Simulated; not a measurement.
# 1T-PbCl2 monolayer in a perpendicular field, part 2 of 2

Aim: how the 1T-PbCl2 monolayer screens a field along its normal, and what the field does to its bands. A positive field points along +c.

Plane-wave DFT, PBE-D3(BJ), built-in PAW.

So far, gap on the k-mesh (eV): step 2 (relaxation) 3.11.

**3. Single point, field 0, start network**

A sawtooth potential applies the field, turning back in the middle of the vacuum. With the dipole correction the typed value is the field outside the slab. The induced dipole is small, so the SCF threshold is tight.

The cell differs from the one that the last finished run ended in (c 36.794 → 21.038 Å).

Contents of input.yaml:

```yaml
crystal:
  lattice:
    - [4.3281494833, 0.0, 0.0]
    - [-2.1640747417, 3.7482874039, 0.0]
    - [0.0, 0.0, 21.0376351076]
  atoms:
    - { symbol: Cl, position: [0.6666666667, 0.3333333333, 0.4278047392] }
    - { symbol: Pb, position: [0.0, 0.0, 0.5] }
    - { symbol: Cl, position: [0.3333333333, 0.6666666667, 0.5721952608] }
kpoints:
  mp_grid: { grid: [18, 18, 1] }
  band_path:
    path: [[0, 0, 0], [0.5, 0, 0], [0.33333333, 0.33333333, 0], [0, 0, 0]]
    npoints: 16
hamiltonian:
  xc: pbe
  dispersion: d3bj
scf:
  occupations: { method: fermi_dirac, width: 0.02585 }
  convergence: { dr2_threshold: 1.0e-10 }
efield:
  axis: 3
  dipole_correction: true
  ramp_position: 0.97
  ramp_width: 0.06
  amplitude: 0
output:
  dos: { projected: true, e_range: [-6, 5] }
  write_potential: true
  write_density: true
  volumetric_format: npy
  elf: true
```

Run with:

```console
$ dft run input.yaml --threads 2 --pin off --max-ram 3072MiB --backend cpu --events-out ev --progress --plain --runs-dir out
```

Numbers of over 12 decimals in the logs are rounded to 6 here.

Output:

```text
[...]
Crystal: 3 atoms, lattice volume = 341.297 Å³
Basis set: ecut = 420 eV, 6677 PW (Γ)
Bands: 18, of which v1, the nominal top of the filled ones, is band 14 counted from 1 (13 counted from 0)
Symmetry: 6 space group operations
k-points: 37 of 324 (time reversal used)
[...]
SCF iter   1: F=—  HF=-14069.277947 eV  |F-HF|=—  |Δ(HF+E_count)|=         —  Δρ=4.03e-4  dr2=7.42e-4  ethr=1.77e-3  p=0.000 e·Å  D=5.51e-15 V/Å  ΔV_dip=-0.00 eV  dr2_dipole=1.33e-9  V_vac-E_F(+/−)=5.80/5.80 eV  ⟨swp⟩=8.8  Hψ=4543  notcnv=0
efield: sawtooth ramp at fractional position 0.9700 (set: `efield.ramp_position`, or a place that a band, a saddle search or an elastic batch's reference lends), width 0.0600; the density the first Hamiltonian is built on has a dipole p = 0.000 e·Å; the dipole correction subtracts the counter field D = 5.51e-15 V/Å, which shifts the + side's vacuum level by -0.00 eV against the − side's; the planar-averaged density in the ramp window peaks in size at 1.3e-6 e/Å³
[...]
SCF iter   2: F=—  HF=-14069.278385 eV  |F-HF|=—  |Δ(HF+E_count)|=   4.38e-4  Δρ=1.77e-4  dr2=1.68e-4  ethr=2.65e-6  p=-0.000 e·Å  D=-1.22e-5 V/Å  ΔV_dip=0.00 eV  dr2_dipole=6.29e-9  V_vac-E_F(+/−)=5.77/5.77 eV  ⟨swp⟩=3.2  Hψ=1934  notcnv=0
[...]
SCF iter   9: F=-14069.278678 eV  HF=-14069.278678 eV  |F-HF|=3.64e-11  |Δ(HF+E_count)|=  3.40e-10  Δρ=8.62e-8  dr2=4.62e-11  ethr=1.00e-12  p=-0.000 e·Å  D=-3.37e-7 V/Å  ΔV_dip=0.00 eV  dr2_dipole=2.64e-12  V_vac-E_F(+/−)=5.76/5.76 eV  ⟨swp⟩=2.9  Hψ=2534  notcnv=0
SCF 1 converged in 9 iterations: F = -14069.278678 eV  dr2 = 4.62e-11
[...]
NSCF: frozen V_eff on 49 k-points
efield: sawtooth ramp at fractional position 0.9700 (kept from the solve that this one continues, or follows in the run), width 0.0600; the density the first Hamiltonian is built on has a dipole p = -0.000 e·Å; the dipole correction subtracts the counter field D = -3.37e-7 V/Å, which shifts the + side's vacuum level by +0.00 eV against the − side's; the planar-averaged density in the ramp window peaks in size at 1.4e-7 e/Å³
[...]
SCF converged after 9 iterations
Free energy (F): -14069.278678 eV
[...]
Internal energy: -14069.278678 eV  (E = F + TS)
E sigma→0 (E₀):  -14069.278678 eV
Fermi energy:    -2.958000 eV
Dipole field:    D = 0.000001 V/Å  (p = 0.000003 e·Å, saw-weighted, corrected)
Work function:   Φ+ = 5.7604 eV   Φ− = 5.7604 eV
Levels:          The Fermi level and band energies are counted from a zero that moves with the ramp; work functions are not
[...]
--- Band table (eV; the first three rows and the last of 37) ---
  k-point 0: bands = [... 10 lower, -5.7684, -5.7684, -5.6456, -5.1115, -1.4321, 0.3549, 0.3549, 2.2124]
  k-point 1: bands = [... 10 lower, -5.7963, -5.7494, -5.6422, -5.0591, -1.3577, 0.2917, 0.3817, 2.2773]
  k-point 2: bands = [... 10 lower, -5.8794, -5.7181, -5.6364, -4.9458, -1.1595, 0.1602, 0.4569, 2.4345]
  k-point 36: bands = [... 10 lower, -6.7085, -5.6524, -5.6524, -4.5427, 0.5474, 0.5474, 0.8190, 4.1393]
```

Wall time 21 s (2 threads of Arm Neoverse V1, shared host); peak memory 0.63 GiB.

This step gave:

```
dipole along the normal            : 2.52e-6 e·Å
gap along the path                 : 3.111 eV
smallest direct gap along the path : 3.679 eV
ionisation energy, upper face      : 7.345 eV
electron affinity, upper face      : 4.235 eV
gap, the smaller of path and mesh  : 3.111 eV
```

Running mean over a fixed 2.8 Å (it still follows the layers) of the planar mean; the ramp of the sawtooth is left out. Table of electron's electrostatic potential energy less the Fermi level by z:

```csv
z (Å),electron's electrostatic potential energy less the Fermi level (eV)
2.92,5.76
3.36,5.76
3.80,5.76
4.09,5.76
4.53,5.76
4.97,5.76
5.41,5.76
5.84,5.75
6.14,5.74
6.57,5.66
7.01,5.33
7.45,4.34
7.89,2.95
8.33,1.60
8.62,0.575
9.06,-1.26
9.50,-3.04
9.93,-4.15
10.37,-4.31
10.66,-4.31
11.10,-4.15
11.54,-3.04
11.98,-1.26
12.42,0.575
12.71,1.60
13.15,2.95
13.59,4.34
14.03,5.33
14.46,5.66
14.90,5.74
15.19,5.75
15.63,5.76
16.07,5.76
16.51,5.76
16.95,5.76
17.24,5.76
17.68,5.76
18.12,5.76
```

The density of states has structure finer than the step of the table below, so its rows give means over 0.2 eV, whole bins alone (the curve runs from -6 to 3.51 eV). Peaks (eV: height): -3.30: 11.3, -2.77: 24.8, -2.64: 43.8, -1.81: 9.69.

Table of density of states by energy, zero at the Fermi level of the run, which the smearing sets inside the gap; means over each step:

```csv
energy (eV),density of states (states/eV a cell)
-4.6,0
-4.4,1.98
-4.2,4.05
-4.0,3.37
-3.8,4.19
-3.6,4.22
-3.4,4.96
-3.2,4.63
-3.0,2.05
-2.8,9.51
-2.6,10.9
-2.4,0
-2.2,0.0981
-2.0,0.906
-1.8,6.71
-1.6,2.13
-1.4,0
-1.2,0
-1.0,0
-0.8,0
-0.6,0
-0.4,0
-0.2,0
0.0,0
0.2,0
0.4,0
0.6,0
0.8,0
1.0,0
1.2,0
1.4,0
1.6,0.239
1.8,0.377
2.0,0.484
2.2,0.793
2.4,2.90
2.6,1.88
2.8,1.30
3.0,2.94
3.2,2.53
3.4,2.59
```

Projected DOS per atom over height of the atomic layer and energy from the Fermi level. Layers: Cl Pb Cl from below.

Values in states/eV, 22 rows by 3 columns, each cell a mean:
```
0.3 2.1 0.3
0.2 1.6 0.2
0.2 1.8 0.2
0.0 0.4 0.0
0.0 0.2 0.0
0.0 0.0 0.0
0.0 0.0 0.0
0.0 0.0 0.0
0.0 0.0 0.0
0.0 0.0 0.0
0.0 0.0 0.0
0.3 0.1 0.3
1.6 0.7 1.6
0.0 0.0 0.0
4.8 0.1 4.8
1.8 0.4 1.8
1.8 0.7 1.8
1.5 0.8 1.5
0.5 0.3 0.5
0.0 0.0 0.0
0.0 0.0 0.0
0.0 0.0 0.0
```
Columns: height of the atomic layer (Å) from 9 to 12.0; rows upwards: energy from the Fermi level (eV) from -5.96 to 3.49.

Electronic bands along the path, in eV, zero at the Fermi level of the run, which the smearing sets inside the gap:

```csv
point,band 11,band 12,band 13,band 14,band 15,band 16,band 17,band 18
Γ,-2.81,-2.81,-2.69,-2.15,1.53,3.31,3.31,5.17
halfway,-3.18,-2.72,-2.66,-1.80,2.29,3.22,3.71,5.89
M,-3.30,-2.73,-2.65,-1.90,2.41,3.99,4.04,6.21
halfway,-3.48,-2.77,-2.63,-1.72,2.85,3.78,3.95,6.53
K,-3.75,-2.69,-2.69,-1.58,3.51,3.51,3.78,7.10
halfway,-3.12,-2.84,-2.62,-1.74,2.70,2.97,3.83,6.13
Γ,-2.81,-2.81,-2.69,-2.15,1.53,3.31,3.31,5.17
```

Electrostatic potential energy in the ca plane at fractional y = 0.000, with atoms of Pb within 0.2 Å of it. With pseudopotentials it is smooth inside the atoms' cores, unlike the true potential.

Ten even steps from '0' (-35 eV) to '9' (3 eV), each cell a mean:
```
99999999999999999999861000048999999999999999
99999999999999999999874000268999999999999999
99999999999999999999987655789999999999999999
99999999999999999999998888899999999999999999
99999999999999999999999999999999999999999999
99999999999999999999999999999999999999999999
99999999999999999999999988999999999999999999
99999999999999999999998777889999999999999999
99999999999999999999986312578999999999999999
99999999999999999999872000058999999999999999
99999999999999999999860020037999999999999999
```
Columns run along c (16.0 Å, from fractional 0.08 to 0.84 of the cell; values clipped at the 3rd and 97th percentile), rows up along a (4.3 Å). Atoms in or near the plane, at fractional coordinates: Pb at (0.50, 0.00).

ELF in the ca plane at fractional y = 0.000, with atoms of Pb within 0.2 Å of it. It is the smooth field of the valence electrons, not physical close to the nuclei.

Values, 6 rows by 16 columns, each cell a mean:
```
0.00 0.00 0.00 0.00 0.00 0.00 0.01 0.17 0.30 0.31 0.16 0.01 0.00 0.00 0.00 0.00
0.00 0.00 0.00 0.00 0.00 0.02 0.17 0.22 0.25 0.25 0.22 0.16 0.02 0.00 0.00 0.00
0.00 0.00 0.00 0.00 0.00 0.07 0.44 0.62 0.18 0.19 0.62 0.43 0.07 0.00 0.00 0.00
0.00 0.00 0.00 0.00 0.00 0.06 0.39 0.54 0.16 0.17 0.54 0.38 0.06 0.00 0.00 0.00
0.00 0.00 0.00 0.00 0.00 0.01 0.09 0.15 0.32 0.31 0.15 0.09 0.01 0.00 0.00 0.00
0.00 0.00 0.00 0.00 0.00 0.00 0.01 0.19 0.24 0.25 0.18 0.01 0.00 0.00 0.00 0.00
```
Columns run along c (16.0 Å, from fractional 0.08 to 0.84 of the cell), rows up along a (4.3 Å). Atoms in or near the plane, at fractional coordinates: Pb at (0.50, 0.00).

Valence density in the ca plane at fractional y = 0.000, with atoms of Pb within 0.2 Å of it. It is the smooth field of the valence electrons, not physical close to the nuclei.

Ten steps, logarithmic in the rise over the least value, from '0' (0.00 × 1e0 e/Å³) to '9' (8.95 × 1e0 e/Å³), each cell a mean:
```
00000000000000000000135898741000000000000000
00000000000000000000124676531000000000000000
00000000000000000000112343211100000000000000
00000000000000000001111111111110000000000000
00000000000000000012221111122210000000000000
00000000000000000012221101122210000000000000
00000000000000000011221111112110000000000000
00000000000000000001111222211100000000000000
00000000000000000000113455321000000000000000
00000000000000000000125788631000000000000000
00000000000000000000136899742000000000000000
```
Columns run along c (16.0 Å, from fractional 0.08 to 0.84 of the cell), rows up along a (4.3 Å). Atoms in or near the plane, at fractional coordinates: Pb at (0.50, 0.00).

The gap is 3.11 eV, with the valence edge 7.35 eV and the conduction edge 4.23 eV under the upper vacuum level. Spin-orbit coupling, left out in this run, matters for the bands of elements this heavy.

**4. Atoms held, field 0.1 V/Å**

input.yaml: that of step 3 with these lines changed.

```diff
@@ -23,7 +23,6 @@
   dipole_correction: true
-  ramp_position: 0.97
-  ramp_width: 0.06
-  amplitude: 0
+  ramp_position: 0.9392
+  ramp_width: 0.1217
+  amplitude: 0.1
 output:
-  dos: { projected: true, e_range: [-6, 5] }
   write_potential: true
@@ -31,2 +30 @@
   volumetric_format: npy
-  elf: true
```

Output:

```text
[...]
Crystal: 3 atoms, lattice volume = 341.297 Å³
Basis set: ecut = 420 eV, 6677 PW (Γ)
Bands: 18, of which v1, the nominal top of the filled ones, is band 14 counted from 1 (13 counted from 0)
Symmetry: 6 space group operations
k-points: 37 of 324 (time reversal used)
[...]
--- Band table (eV; the first three rows and the last of 37) ---
  k-point 0: bands = [... 10 lower, -5.7658, -5.7658, -5.6479, -5.1103, -1.4327, 0.3545, 0.3545, 2.0487]
  k-point 1: bands = [... 10 lower, -5.7944, -5.7475, -5.6440, -5.0581, -1.3582, 0.2912, 0.3813, 2.0995]
  k-point 2: bands = [... 10 lower, -5.8786, -5.7170, -5.6374, -4.9452, -1.1601, 0.1595, 0.4565, 2.2252]
  k-point 36: bands = [... 10 lower, -6.7091, -5.6637, -5.6412, -4.5429, 0.5466, 0.5473, 0.8186, 4.1276]
[key lines of the parts left out:]
SCF converged after 11 iterations
Free energy (F): -14069.280483 eV
Fermi energy:    -2.958406 eV
Dipole field:    D = 0.019143 V/Å  (p = 0.036106 e·Å, saw-weighted, corrected)
```

Wall time 22 s (2 threads); peak memory 0.61 GiB; 43 s of CPU time.

The dipole is 0.0361 e·Å, and the gap 3.110 eV.

**5. Atoms held, field -0.1 V/Å**

input.yaml: that of step 4 with these lines changed.

```diff
@@ -25,3 +25,3 @@
   ramp_width: 0.1217
-  amplitude: 0.1
+  amplitude: -0.1
 output:
```

Output:

```text
[...]
Crystal: 3 atoms, lattice volume = 341.297 Å³
Basis set: ecut = 420 eV, 6677 PW (Γ)
Bands: 18, of which v1, the nominal top of the filled ones, is band 14 counted from 1 (13 counted from 0)
Symmetry: 6 space group operations
k-points: 37 of 324 (time reversal used)
[...]
--- Band table (eV; the first three rows and the last of 37) ---
  k-point 0: bands = [... 10 lower, -5.7657, -5.7657, -5.6477, -5.1101, -1.4325, 0.3547, 0.3547, 2.0489]
  k-point 1: bands = [... 10 lower, -5.7943, -5.7473, -5.6438, -5.0579, -1.3581, 0.2913, 0.3815, 2.0996]
  k-point 2: bands = [... 10 lower, -5.8785, -5.7168, -5.6372, -4.9450, -1.1599, 0.1596, 0.4567, 2.2253]
  k-point 36: bands = [... 10 lower, -6.7090, -5.6635, -5.6410, -4.5428, 0.5468, 0.5474, 0.8187, 4.1278]
[key lines of the parts left out:]
SCF converged after 11 iterations
Free energy (F): -14069.280483 eV
Fermi energy:    -2.958236 eV
Dipole field:    D = -0.019143 V/Å  (p = -0.036106 e·Å, saw-weighted, corrected)
```

Elapsed: 22 s, on 2 threads; peak memory 0.62 GiB; 43 s of CPU time.

The dipole is -0.0361 e·Å, and the gap 3.110 eV.

**6. Response, atoms held**

This step: plane-wave DFT, PBE-D3(BJ), built-in PAW; response to a field along the normal, atoms held.

The dipoles give the slope, and the difference of two potentials shows where the field is screened.

Numbers from this step:

| Property | Result |
| --- | --- |
| equivalent conductor thickness p/(ε₀AE) | 4.027 Å |
| distance between the outer atoms | 3.038 Å |

Table of dipole of the cell by applied field:

```csv
applied field (V/Å),dipole of the cell (e·Å)
-0.1000,-0.0361
0.0000,2.5e-6
0.1000,0.0361
```

Local field over the applied field, running mean. From the potentials at -0.1 and 0.1 V/Å; running mean over 2.5 Å. Local field over applied field against z:

```csv
z (Å),local field over applied field
4.5,1.000
5.0,0.999
5.5,0.996
6.0,0.986
6.5,0.958
7.0,0.891
7.5,0.774
8.0,0.627
8.5,0.469
9.0,0.326
9.5,0.226
10.0,0.174
10.5,0.155
11.0,0.171
11.5,0.221
12.0,0.317
12.5,0.458
13.0,0.615
13.5,0.764
14.0,0.884
14.5,0.955
15.0,0.985
15.5,0.996
16.0,0.999
16.5,1.000
```

Electrons, planar mean, per unit field. Induced electron density against z:

z (Å), induced electron density (e/Å³ per V/Å) and a bar from the least value:
```
      4.5    0.00000 ###############
      5.0    0.00000 ###############
      5.5    0.00002 ###############
      6.0    0.00005 ###############
      6.5    0.00019 ################
      7.0    0.00057 ##################
      7.5    0.00151 #######################
      8.0    0.00289 ##############################
      8.5    0.00238 ###########################
      9.0    0.00127 ######################
      9.5    0.00069 ###################
     10.0   -0.00025 ##############
     10.5   -0.00002 ###############
     11.0    0.00029 #################
     11.5   -0.00061 ############
     12.0   -0.00119 #########
     12.5   -0.00227 ####
     13.0   -0.00297 
     13.5   -0.00162 #######
     14.0   -0.00061 ############
     14.5   -0.00020 ##############
     15.0   -0.00006 ###############
     15.5   -0.00002 ###############
     16.0    0.00000 ###############
     16.5    0.00000 ###############
```

The smaller of the gaps on the path and on the k-mesh, counted as 0 under 0.03 eV; in a wide-gap layer a fall can come from a state in the tilted vacuum. The gap stays at 3.11 eV for applied field from -0.1 to 0.1 V/Å.

By hand: between -0.1 and 0.1 V/Å the dipole changes by 0.07221 e·Å, a slope of 0.3611 e·Å²/V. A perfect conductor of thickness t has p = ε₀AEt, so t = 180.95 × 0.3611 / 16.223 = 4.03 Å (e/ε₀ = 180.95 V·Å, A in Å²).

The induced dipole is that of a conductor 4.03 Å thick.

**7. What came out**

```yaml
gap_without_field: 3.11 eV
ionisation_energy_upper_face: 7.35 eV
electron_affinity_upper_face: 4.23 eV
equivalent_conductor_thickness_atoms_held: 4.03 Å
```

What this shows: The induced dipole equals that of a perfect conductor 4.03 Å thick, while the outer atoms lie 3.04 Å apart; an out-of-plane ε follows only once a thickness t is chosen, by 1 − 1/ε = 4.03 Å / t. The gap stays within 0.01 eV of 3.11 eV over the fields run, up to 0.1 V/Å in size. Semilocal functionals give gaps that are too small, and excitons are not included. Spin-orbit coupling is left out, which matters for the bands of elements this heavy.

[Logs are printed without paths, hosts, clocks, repeated set-up lines and the standing remarks that a program may print on its own settings, such as how far it seeks lower states.]

[Hosts, paths, dates, database ids (printed as entryN), source tags and the programs' standing remarks are cut or masked in the printed files.]

[Maps of the electrostatic potential energy from the program leave out the sawtooth potential of an applied field or a dipole correction, so their vacuum need not be flat; planar profiles and work functions include it.]
